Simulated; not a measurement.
# MoSSe/MoSSe (bilayer of trigonal-prismatic sheets): band gap by G0W0 on PBE

How far does one-shot GW move the PBE gap of MoSSe/MoSSe (bilayer of trigonal-prismatic sheets)?

Main program and level: unnamed code; PBE, then G0W0 on it, plane waves, PAW.

**1. Set-up**

The cell holds 6 atoms: 2 Mo, 2 S and 2 Se. Its edges and angles: a = 3.214 Å, b = 3.214 Å, c = 42.100 Å, α = 90.0°, β = 90.0°, γ = 120.0°. Regions: layer 1 (MoSSe), 3 atoms (1 Mo, 1 S and 1 Se); layer 2 (MoSSe), 3 atoms (1 Mo, 1 S and 1 Se). Vacuum lies along c.

The structure was relaxed with PBE-D3(BJ). The runs that relaxed it are not among those shown. The Coulomb interaction is cut off across the vacuum.

**2. Bands along the symmetry lines**

Levels along a band path and on the mesh show where this functional puts the band edges.

This step: DFT, PBE, plane waves, PAW; PAW set soft_1.

Input file input.yaml:

```yaml
crystal:
  lattice:
    - [3.2141759517, 0.0, 0.0]
    - [-1.6070879759, 2.7835580264, 0.0]
    - [0.0, 0.0, 42.1]
  atoms:
    - { symbol: Mo, position: [0.3333333333, 0.6666666667, 0.4283084347] }
    - { symbol: S, position: [0.6666666667, 0.3333333333, 0.4647256237] }
    - { symbol: Se, position: [0.6666666667, 0.3333333333, 0.3877092541] }
    - { symbol: Mo, position: [0.6666666667, 0.3333333333, 0.5758482621] }
    - { symbol: S, position: [0.3333333333, 0.6666666667, 0.6122907459] }
    - { symbol: Se, position: [0.3333333333, 0.6666666667, 0.5352628189] }
  periodic: [true, true, false]
kpoints:
  mp_grid: { grid: [9, 9, 1] }
  band_path:
    path:
      - [0, 0, 0]
      - [0.5, 0, 0]
      - [0.3333333333333, 0.3333333333333, 0]
      - [0, 0, 0]
    npoints: 10
hamiltonian:
  xc: pbe
  pseudopotentials: { kind: paw, paw: { folder: soft_1 } }
scf:
  occupations: { method: fermi_dirac, width: 0.02 }
  n_extra_bands: 6
output:
  eigenvalues: true
  write_density: true
  write_potential: true
  elf: true
  volumetric_format: npy
```

Started as:

```sh
$ dft run input.yaml --threads 4 --pin off --max-ram 17510MiB --backend cpu --events-out ev --progress --plain --runs-dir out
```

Numbers of over 12 decimals in the logs are rounded to 6 here.

Log:

```text
scf.n_extra_bands = 6 over 36 filled bands (N_el = 72.0): the run solves 42 bands
Engine: dft, x86_64-unknown-linux-gnu
Pseudopotentials: kind: paw
Pseudopotential: Mo, paw, valence charge 14, recommended cutoff 420 eV (normal), soft_1/Mo.paw
Pseudopotential: S, paw, valence charge 6, recommended cutoff 420 eV (normal), soft_1/S.paw
Pseudopotential: Se, paw, valence charge 16, recommended cutoff 420 eV (normal), soft_1/Se.paw
Functional definition: PBE
  parameter kappa = 0.804
  parameter beta = 0.066725
  exchange = pbe_x(kappa = kappa, mu = beta*pi^2/3)
  correlation = pbe_c(beta = beta)
Crystal: 6 atoms, lattice volume = 376.662 Å³
Basis set: ecut = 420 eV, 7473 PW (Γ)
Bands: 42, of which v1, the nominal top of the filled ones, is band 36 counted from 1 (35 counted from 0)
Symmetry: 6 space group operations
Space group: P3m1 (ITA 156), of the structure as read, at distance tolerance 7.2e-5 Å
k-points: 12 of 81 (time reversal used)
Non-local potential: Mo, projectors of the file, l = 0: 3, l = 1: 2, l = 2: 2, l = 3: 1
Non-local potential: S, projectors of the file, l = 0: 2, l = 1: 2, l = 2: 1
Non-local potential: Se, projectors of the file, l = 0: 2, l = 1: 2, l = 2: 3, l = 3: 1
PAW form: soft (Blöchl's): semilocal exchange-correlation on the pseudo side does not see the compensation charge
PAW one-centre angular grid: Mo, 590 points (default); XC on 64 Gauss nodes
PAW one-centre angular grid: S, 110 points (default); XC on 64 Gauss nodes
PAW one-centre angular grid: Se, 590 points (default); XC on 64 Gauss nodes
Initial density: superposition of atomic densities (neutral atoms: chi_scale 0, normalization atom)
Initial wavefunctions: pseudopotential atomic-orbital guess
Functional: x = pbe(κ = 0.804, μ = 0.219515), c = pbe(β = 0.066725)
SCF iter   1: F=—  HF=-22661.420186 eV  |F-HF|=—  |Δ(HF+E_count)|=         —  Δρ=4.30e-2  dr2=1.09e1  ethr=3.10e-3  ⟨swp⟩=15.8  Hψ=3330  notcnv=0
preconditioner: auto → Resta (q_TF=auto, 2.071 Å⁻¹)  ε∞=2.9  [insulator: Δε(μ)=1.226 eV  Ē_g=8.349 eV  σ=0.020 eV  W_gap=1.00  n_scr=26 (ndim 8)  ℏωp=11.5 eV  f_vac=0.687  D(μ)=0.00/eV (n_scr^D=0)  ε∞_Penn≈2.9  vacuum switching on, ρ_ref=5.1e-3 e/Å³]
SCF iter   2: F=—  HF=-22660.088114 eV  |F-HF|=—  |Δ(HF+E_count)|=    1.33e0  Δρ=2.63e-2  dr2=8.81e0  ethr=3.10e-3  ⟨swp⟩=4.9  Hψ=1421  notcnv=0  defer=18
preconditioner: auto → LDOS  [insulator: Δε(μ)=0.080 eV  Ē_g=7.271 eV  σ=0.020 eV  W_gap=0.67  n_scr=26 (ndim 8)  ℏωp=11.5 eV  f_vac=0.688  D(μ)=1.08/eV (n_scr^D=8)  ε∞_Penn≈3.5  β→1.0]
SCF iter   3: F=—  HF=-22659.371574 eV  |F-HF|=—  |Δ(HF+E_count)|=   7.17e-1  Δρ=1.30e-2  dr2=2.93e0  ethr=3.10e-3  ⟨swp⟩=4.8  Hψ=1152  notcnv=0  defer=15
SCF iter   4: F=—  HF=-22659.105849 eV  |F-HF|=—  |Δ(HF+E_count)|=   2.66e-1  Δρ=6.45e-3  dr2=1.14e0  ethr=3.10e-3  ⟨swp⟩=4.1  Hψ=985  notcnv=0  defer=14
SCF iter   5: F=—  HF=-22658.999183 eV  |F-HF|=—  |Δ(HF+E_count)|=   1.07e-1  Δρ=2.97e-3  dr2=1.16e-1  ethr=1.58e-3  ⟨swp⟩=4.1  Hψ=936  notcnv=0  defer=15
SCF iter   6: F=—  HF=-22658.999976 eV  |F-HF|=—  |Δ(HF+E_count)|=   7.93e-4  Δρ=1.84e-3  dr2=8.82e-2  ethr=1.61e-4  ⟨swp⟩=4.2  Hψ=928  notcnv=0  defer=16
SCF iter   7: F=—  HF=-22658.992416 eV  |F-HF|=—  |Δ(HF+E_count)|=   7.56e-3  Δρ=5.18e-4  dr2=5.76e-3  ethr=1.22e-4  ⟨swp⟩=2.8  Hψ=673  notcnv=0  defer=16
SCF iter   8: F=—  HF=-22658.992528 eV  |F-HF|=—  |Δ(HF+E_count)|=   1.12e-4  Δρ=2.50e-4  dr2=2.58e-4  ethr=8.01e-6  ⟨swp⟩=3.6  Hψ=1010  notcnv=0  defer=15
SCF iter   9: F=—  HF=-22658.992601 eV  |F-HF|=—  |Δ(HF+E_count)|=   7.31e-5  Δρ=1.69e-4  dr2=3.65e-4  ethr=3.58e-7  ⟨swp⟩=3.0  Hψ=1094  notcnv=0  defer=15
SCF iter  10: F=—  HF=-22658.992584 eV  |F-HF|=—  |Δ(HF+E_count)|=   1.75e-5  Δρ=7.44e-5  dr2=8.28e-5  ethr=3.58e-7  ⟨swp⟩=2.8  Hψ=795  notcnv=0  defer=15
SCF iter  11: F=—  HF=-22658.992571 eV  |F-HF|=—  |Δ(HF+E_count)|=   1.30e-5  Δρ=1.89e-5  dr2=1.95e-6  ethr=1.15e-7  ⟨swp⟩=2.9  Hψ=813  notcnv=0  defer=15
SCF iter  12: F=—  HF=-22658.992571 eV  |F-HF|=—  |Δ(HF+E_count)|=   2.34e-7  Δρ=6.06e-6  dr2=1.32e-7  ethr=2.71e-9  ⟨swp⟩=3.7  Hψ=1065  notcnv=0  defer=15
SCF iter  13: F=—  HF=-22658.992571 eV  |F-HF|=—  |Δ(HF+E_count)|=   7.70e-8  Δρ=2.72e-6  dr2=1.63e-7  ethr=1.39e-10  ⟨swp⟩=17.0  Hψ=2051  notcnv=0
SCF iter  14: F=—  HF=-22658.992571 eV  |F-HF|=—  |Δ(HF+E_count)|=  1.86e-10  Δρ=1.93e-6  dr2=1.08e-7  ethr=1.83e-10  ⟨swp⟩=2.7  Hψ=669  notcnv=0
SCF iter  15: F=-22658.992571 eV  HF=-22658.992571 eV  |F-HF|=1.46e-8  |Δ(HF+E_count)|=   9.16e-9  Δρ=1.08e-6  dr2=1.63e-8  ethr=1.39e-10  ⟨swp⟩=2.9  Hψ=940  notcnv=0
SCF 1 converged in 15 iterations: F = -22658.992571 eV  dr2 = 1.63e-8
  greatest PAW one-centre occupation: 1.000 electrons in one spin orbital (limit 2), on the Se atom at site 5 (counted from 0), in its partial waves of l = 2
NSCF: frozen V_eff on 31 k-points
WARN: The output density's exchange-correlation potential varies sharply where the density is thin. Do not read a vacuum level from v_tot or v_xc, or from such a field of the output density. On a cell that repeats whose density bears no net charge and no dipole along the vacuum's axis use v_es (v_loc + v_h of the components); under efield.dipole_correction with no amplitude use v_es + v_field, which holds any externa [...]
SCF converged after 15 iterations
Free energy (F): -22658.992571 eV
Harris-Foulkes:  -22658.992571 eV  (|F-HF|=1.46e-8)
Internal energy: -22658.992571 eV  (E = F + TS)
E sigma→0 (E₀):  -22658.992571 eV
Fermi energy:    -4.709734 eV
--- Per-component energies (eV) ---
  E_band       = -2194.196051
  E_kinetic    = 1279.732116
  E_local      = -357213.883541  (includes V_loc(G=0)·N_el)
  E_nonlocal   = -343.194281
  E_hartree    = 177792.495396
  E_xc         = -702.109488
  E_vxc        = -787.895059  (∫ρ·V_xc dr)
  E_paw        = -11900.362867  (= ΣΔE_a)
  E_vpaw       = -713.942283  (= ΣTr[D̂ρ^β])
  E_aug_tail   = -0.000641  (compensation charges beyond the density's cutoff)
  E_ewald      = 168428.330734
  E_smearing   = -0.000000  (= −TS)
  E_closure    = -0.000000  (closes the sum)
  Σ components = -22658.992571   (vs F -22658.992571, Δ=0.00e0)
--- Band table (eV; the first three rows and the last of 12) ---
  k-point 0: bands = [... 32 lower, -6.4422, -6.4422, -5.7636, -5.1388, -3.0794, -3.0794, -2.7202, -2.7202, ... 2 higher]
  k-point 1: bands = [... 32 lower, -6.6693, -6.4800, -5.7595, -5.3573, -3.3961, -3.1960, -3.0531, -2.7163, ... 2 higher]
  k-point 2: bands = [... 32 lower, -6.7752, -6.7067, -6.3549, -5.8543, -3.9840, -3.4712, -3.3850, -2.8816, ... 2 higher]
  k-point 11: bands = [... 32 lower, -7.9258, -7.4354, -5.9520, -5.3112, -4.2611, -3.6187, -3.2704, -2.5695, ... 2 higher]
```

Run time: 11 s. Hardware: 4 threads of Intel Xeon Platinum 8375C at 2.90GHz (Ice Lake), shared host; peak memory 0.89 GiB.

The column dr2 measures how far the density is from self-consistency, as an energy; F and HF (Harris–Foulkes) agree once it is small.

This step gave:

* filled bands: 36
* gap: 0.8709 eV
* valence top at: Γ
* conduction bottom at: k = (0.167, 0.167, 0.000)
* least direct gap: 1.050 eV
* cell height: 42.1 Å
* thickness between outer atoms: 9.455 Å
* ionisation potential (top face): 5.840 eV
* electron affinity (top face): 4.969 eV

Over mesh and path the gap is 0.871 eV, from k = Γ to k = (0.167, 0.167, 0.000). The least direct gap found is 1.050 eV, at k = (0.333, 0.333, 0.000). On the 9×9×1 mesh alone the same run gives 0.878 eV, so that mesh misses an edge of PBE: 0.878 − 0.871 = +0.007 eV. The program's warnings for this run: xc potential rough in thin density.

The electronic bands at the labelled points (eV, zero at the top of the highest nominally filled band):

```
  point  band 33  band 34  band 35  band 36  band 37  band 38  band 39  band 40
      Γ    -1.30    -1.30    -0.62     0.00     2.06     2.06     2.42     2.42
halfway    -1.68    -1.54    -1.38    -0.85     1.12     1.57     1.77     2.23
      M    -1.50    -1.47    -0.85    -0.81     1.39     1.77     2.03     2.46
halfway    -2.42    -2.08    -1.05    -0.40     1.26     1.88     2.09     2.38
      K    -2.79    -2.30    -0.81    -0.17     0.88     1.52     1.87     2.57
halfway    -1.92    -1.41    -1.33    -0.76     0.87     1.48     1.57     2.06
      Γ    -1.30    -1.30    -0.62     0.00     2.06     2.06     2.42     2.42
```

Valence density in the ca plane at fractional y = 0.333, with atoms of S and Se and Mo within 0.2 Å of it. It is the smooth field of the valence electrons, not physical close to the nuclei.

Ten steps, logarithmic in the rise over the least value, from '0' (0 e/Å³) to '9' (39 e/Å³), each cell a mean:
```
00000000000000000012221111122211000011112332
00000000000000000136752111122221000000124554
00000000000000000138962111221122000000135664
00000000000000000126742111122221000000124554
00000000000000000012221111122211000011112332
00000000000000000001111122111100000111111111
00000000000000000000001122110000000111111011
00000000000000000001111111111100000111111111
```
Columns run along c (16.0 Å, from fractional 0.22 to 0.60 of the cell), rows up along a (3.2 Å). Atoms in or near the plane, at fractional coordinates: S at (0.46, 0.67), Se at (0.39, 0.67), Mo at (0.58, 0.67).

Electrostatic potential energy in the ca plane at fractional y = 0.333, with atoms of S and Se and Mo within 0.2 Å of it. With pseudopotentials it is smooth inside the atoms' cores, unlike the true potential.

Ten even steps from '0' (-50 eV) to '9' (-1 eV), each cell a mean:
```
99999999999997655788887546899999988632378999
99999999999986687578985001599999997200038999
99999999999985898579983020389999996100027999
99999999999986676588885101599999997200048999
99999999999998656788888656899999888643478999
99999999999999888876678899999998778888888889
99999999999999999875568999999987678999988789
99999999999999888886678889999998778887888889
```
Columns run along c (16.0 Å, from fractional 0.26 to 0.64 of the cell; values clipped at the 3rd and 97th percentile), rows up along a (3.2 Å). Atoms in or near the plane, at fractional coordinates: S at (0.46, 0.67), Se at (0.39, 0.67), Mo at (0.58, 0.67).

**3. G0W0 on the 6×6×1 mesh**

G0W0 replaces the xc potential by a self-energy built once from the orbitals of the start. Levels are corrected in the window of bands that the input names, at points of the mesh.

This step: G0W0 on PBE, plane waves, PAW; PAW set soft_1.

input.yaml, the sections that differ from step 2:

```yaml
kpoints:
  mp_grid: { grid: [6, 6, 1] }
scf:
  occupations: { method: fixed }
  convergence: { dr2_threshold: 1.0e-10 }
gw:
  n_empty_bands: 555
  ecut_chi: 75.0
  qp_bands: [v2, c2]
  qp_kpoints: band_edges
  screening: { model: contour_deformation }
# crystal, hamiltonian: as in step 2
# output: removed
```

Log:

```text
[...]
Crystal: 6 atoms, lattice volume = 376.662 Å³
Basis set: ecut = 420 eV, 7473 PW (Γ)
Bands: 44, of which v1, the nominal top of the filled ones, is band 36 counted from 1 (35 counted from 0)
Symmetry: 6 space group operations
[...]
k-points: 7 of 36 (time reversal used)
[...]
SCF iter   1: F=—  HF=-22661.414430 eV  |F-HF|=—  |Δ(HF+E_count)|=         —  Δρ=4.30e-2  dr2=1.09e1  ethr=3.10e-3  ⟨swp⟩=7.0  Hψ=1485  notcnv=0  defer=36
[...]
SCF iter  17: F=-22658.991996 eV  HF=-22658.991996 eV  |F-HF|=0.00e0  |Δ(HF+E_count)|=  6.55e-11  Δρ=6.30e-8  dr2=6.92e-11  ethr=1.00e-12  ⟨swp⟩=18.6  Hψ=1596  notcnv=0
SCF 1 converged in 17 iterations: F = -22658.991996 eV  dr2 = 6.92e-11
[...]
NSCF: frozen V_eff on 7 k-points
WARN: eigensolver did not converge (k=2): 2 band(s) unlocked after 6 eigensolves, warm-restarted (20 sweeps on the last) at ethr=1.03e-11 eV (storage-precision floor; scheduled 1.00e-12 eV) (lowest unlocked band 594, counted from 0; max residual 5.48e-5 eV among the unlocked bands, 5.48e-5 eV over every band; other slots of this pass that fall short are told together in one closing line; warning suppressed until the next SCF loop or pass starts)
G₀W₀ screening: q 1/7
[... further progress lines ...]
SCF converged after 17 iterations
Free energy (F): -22658.991996 eV
[...]
Internal energy: -22658.991996 eV  (E = F + TS)
E sigma→0 (E₀):  -22658.991996 eV
Fermi energy:    -5.139091 eV
[...]
--- Band table (eV; the first three rows and the last of 7) ---
  k-point 0: bands = [... 32 lower, -6.4427, -6.4427, -5.7633, -5.1391, -3.0772, -3.0772, -2.7168, -2.7168, ... 4 higher]
  k-point 1: bands = [... 32 lower, -6.8160, -6.5513, -5.9857, -5.5873, -3.7660, -3.3193, -3.2482, -2.8881, ... 4 higher]
  k-point 2: bands = [... 32 lower, -6.9748, -6.7812, -6.3354, -6.2313, -3.8647, -3.7487, -3.1733, -3.1028, ... 4 higher]
  k-point 6: bands = [... 32 lower, -7.9248, -7.4358, -5.9483, -5.3105, -4.2590, -3.6195, -3.2684, -2.5659, ... 4 higher]
--- G₀W₀: contour deformation, 7 samples at zero and on the imaginary axis and 1 off it, 36 q-points, 555 empty bands' worth ---
  eigenvalues of the whole cell's RPA ε∞ on this k-mesh (on a slab, of 1 + 4πα/V) = 1.2518, 5.5294, 5.5294; static W/v taken at q = 0 is 0.340976
  band pass: the eigensolver left bands unlocked in 1 slot; of largest residual, k=2: 1 band unlocked, the lowest band 595 (counted from 1), max residual 5.48e-5 eV over all its bands; `*` marks the rows of those k-points, and any row can be off: every row's sums read bands of every k-point
  gw.qp_kpoints: band_edges: 7 of 7 stored k-points solved, in 1 pass; an edge of the gap read off the rows below is read off those points alone
    ik  band        ε_KS         Σx   Σc(E_QP)       V_xc       Z   E_QP_lin       E_QP  E_QP is
     0    35     -5.7633   -18.4110     1.2275   -17.1228  0.7235    -5.8240    -5.8239  root
     0    36     -5.1391   -19.2076     0.7687   -18.4966  0.7256    -5.0814    -5.0813  root
     0    37     -3.0772   -13.8656    -4.0220   -18.4980  0.7214    -2.4550    -2.4668  root
     0    38     -3.0772   -13.8656    -4.0220   -18.4980  0.7214    -2.4550    -2.4668  root
     1    35     -5.9857   -18.6666     1.4448   -17.1253  0.7296    -6.0824    -6.0821  root
     1    36     -5.5873   -19.0997     1.1394   -17.9819  0.7176    -5.5657    -5.5657  root
     1    37     -3.7660   -13.4647    -3.7470   -17.7494  0.7305    -3.2197    -3.2283  root
     1    38     -3.3193   -14.0028    -4.0501   -18.6646  0.7291    -2.6968    -2.7076  root
     2    35     -6.3354   -19.2621     1.7937   -17.3564  0.7246    -6.4477    -6.4474  root *
     2    36     -6.2313   -18.6926     1.4193   -17.2420  0.7121    -6.2627    -6.2626  root *
     2    37     -3.8647   -14.1776    -3.9965   -18.7657  0.7214    -3.2622    -3.2731  root *
     2    38     -3.7487   -15.3637    -4.0126   -20.0358  0.7154    -3.0753    -3.0892  root *
     3    35     -5.9844   -18.4984     1.7933   -16.5104  0.7343    -6.1801    -6.1792  root
     3    36     -5.9480   -17.9465     1.3445   -16.4766  0.7257    -6.0738    -6.0734  root
     3    37     -3.7465   -16.6218    -4.3880   -21.7813  0.7067    -2.9543    -2.9750  root
     3    38     -3.3635   -15.3795    -4.5561   -20.6085  0.7026    -2.6703    -2.6905  root
     4    35     -6.4738   -18.7005     1.9323   -16.5825  0.7255    -6.6605    -6.6595  root
     4    36     -5.9033   -19.3790     1.4574   -17.9098  0.7163    -5.9150    -5.9150  root
     4    37     -4.2651   -13.6140    -3.5774   -17.7165  0.7327    -3.7331    -3.7400  root
     4    38     -3.6622   -13.8895    -3.9140   -18.4110  0.7329    -3.0448    -3.0546  root
     5    35     -6.3307   -19.0171     1.0450   -17.9960  0.7228    -6.3068    -6.3068  root
     5    36     -5.6956   -18.9969     1.0236   -18.0013  0.7218    -5.6676    -5.6676  root
     5    37     -3.8873   -15.1061    -3.9023   -19.6322  0.7179    -3.2516    -3.2635  root
     5    38     -3.3359   -15.5927    -4.4037   -20.6842  0.7066    -2.6307    -2.6482  root
     6    35     -5.9483   -19.0676     0.5515   -18.6193  0.7231    -5.8453    -5.8450  root
     6    36     -5.3105   -19.0386     0.5263   -18.6215  0.7231    -5.2015    -5.2013  root
     6    37     -4.2590   -16.0327    -3.7548   -20.4645  0.7179    -3.5692    -3.5820  root
     6    38     -3.6195   -16.0306    -3.7641   -20.4767  0.7171    -2.9247    -2.9374  root
```

Run time: 9 min. Hardware: 4 threads; peak memory 7 GiB.

This step gave:

* bands summed: 591
* plane waves in the screening matrix: 539
* q-points in the mesh: 36
* G0W0 gap over the corrected points: 1.341 eV
* k of the valence top: 0, 0, 0
* k of the conduction bottom: 0.1667, 0.1667, 0
* starting gap on the mesh: 0.8740 eV
* Z at the valence top: 0.7256
* Z at the conduction bottom: 0.7327
* least direct G0W0 gap over the corrected points: 1.619 eV

Over all 7 irreducible mesh points the G0W0 gap is 1.341 eV, from k = Γ to k = (0.167, 0.167, 0.000). The PBE gap of this run on the mesh is 0.874 eV. The two states that bound the G0W0 gap lie that far apart at the start, so the correction of the gap is 1.341 − 0.874 = +0.467 eV. The start of this run differs from the step before in mesh (9×9×1 and 6×6×1). The program's warnings for this run: eigensolver not converged; metallic iterate.

Labels follow the order of the start: v1 is the top filled band, c1 the lowest empty one; levels that stay degenerate share a row, the window can cut a multiplet, doubted levels are not marked in this list, bands outside the window were not corrected, and the list may be a part of the corrected levels. The levels before and after the correction (eV, zero at the valence-band top of each column):

```csv
,conduction bottom,valence top
Kohn-Sham,0.87,0.00
G0W0,1.34,0.00
```

|  | level | occupation | energy (eV) |
| --- | --- | --- | --- |
| Kohn-Sham | Γ v2 | 2 | -0.624 |
| Kohn-Sham | Γ v1 | 2 | 0.000 |
| Kohn-Sham | Γ c1-c2 | 0 | 2.062 |
| Kohn-Sham | (0.167 0.167 0) v2 | 2 | -1.335 |
| Kohn-Sham | (0.167 0.167 0) v1 | 2 | -0.764 |
| Kohn-Sham | (0.167 0.167 0) c1 | 0 | 0.874 |
| Kohn-Sham | (0.167 0.167 0) c2 | 0 | 1.477 |
| G0W0 | Γ v2 | 2 | -0.743 |
| G0W0 | Γ v1 | 2 | 0.000 |
| G0W0 | Γ c1-c2 | 0 | 2.615 |
| G0W0 | (0.167 0.167 0) v2 | 2 | -1.578 |
| G0W0 | (0.167 0.167 0) v1 | 2 | -0.834 |
| G0W0 | (0.167 0.167 0) c1 | 0 | 1.341 |
| G0W0 | (0.167 0.167 0) c2 | 0 | 2.027 |

The parts of the quasiparticle energy for the two states that bound the G0W0 gap, in eV on the run's own scale (QP = start + Σx + Σc − Vxc, with Σc at the quasiparticle energy):

```csv
edge,k,band,start,Σx,Σc,Vxc,Z,QP
valence top,Γ,36,−5.139,−19.208,0.769,−18.497,0.726,−5.081
conduction bottom,"(0.167, 0.167, 0.000)",37,−4.265,−13.614,−3.577,−17.716,0.733,−3.740
```

(Continued in part 2 of 2.)

[Paths, hosts, dates, memory and timing lines, banners, echoed tables and standing remarks are left out of the program output.]

[Logs are printed without paths, hosts, clocks, repeated set-up lines and the standing remarks that a program may print on its own settings, such as how far it seeks lower states.]

[Runs of the session that timed out or met a known fault of the program may be left out.]

[Cells called generated may have been cut or substituted from an entry of the Crystallography Open Database or the Materials Project.]

[Hosts, paths, dates, database ids (printed as entryN), source tags and the programs' standing remarks are cut or masked in the printed files.]
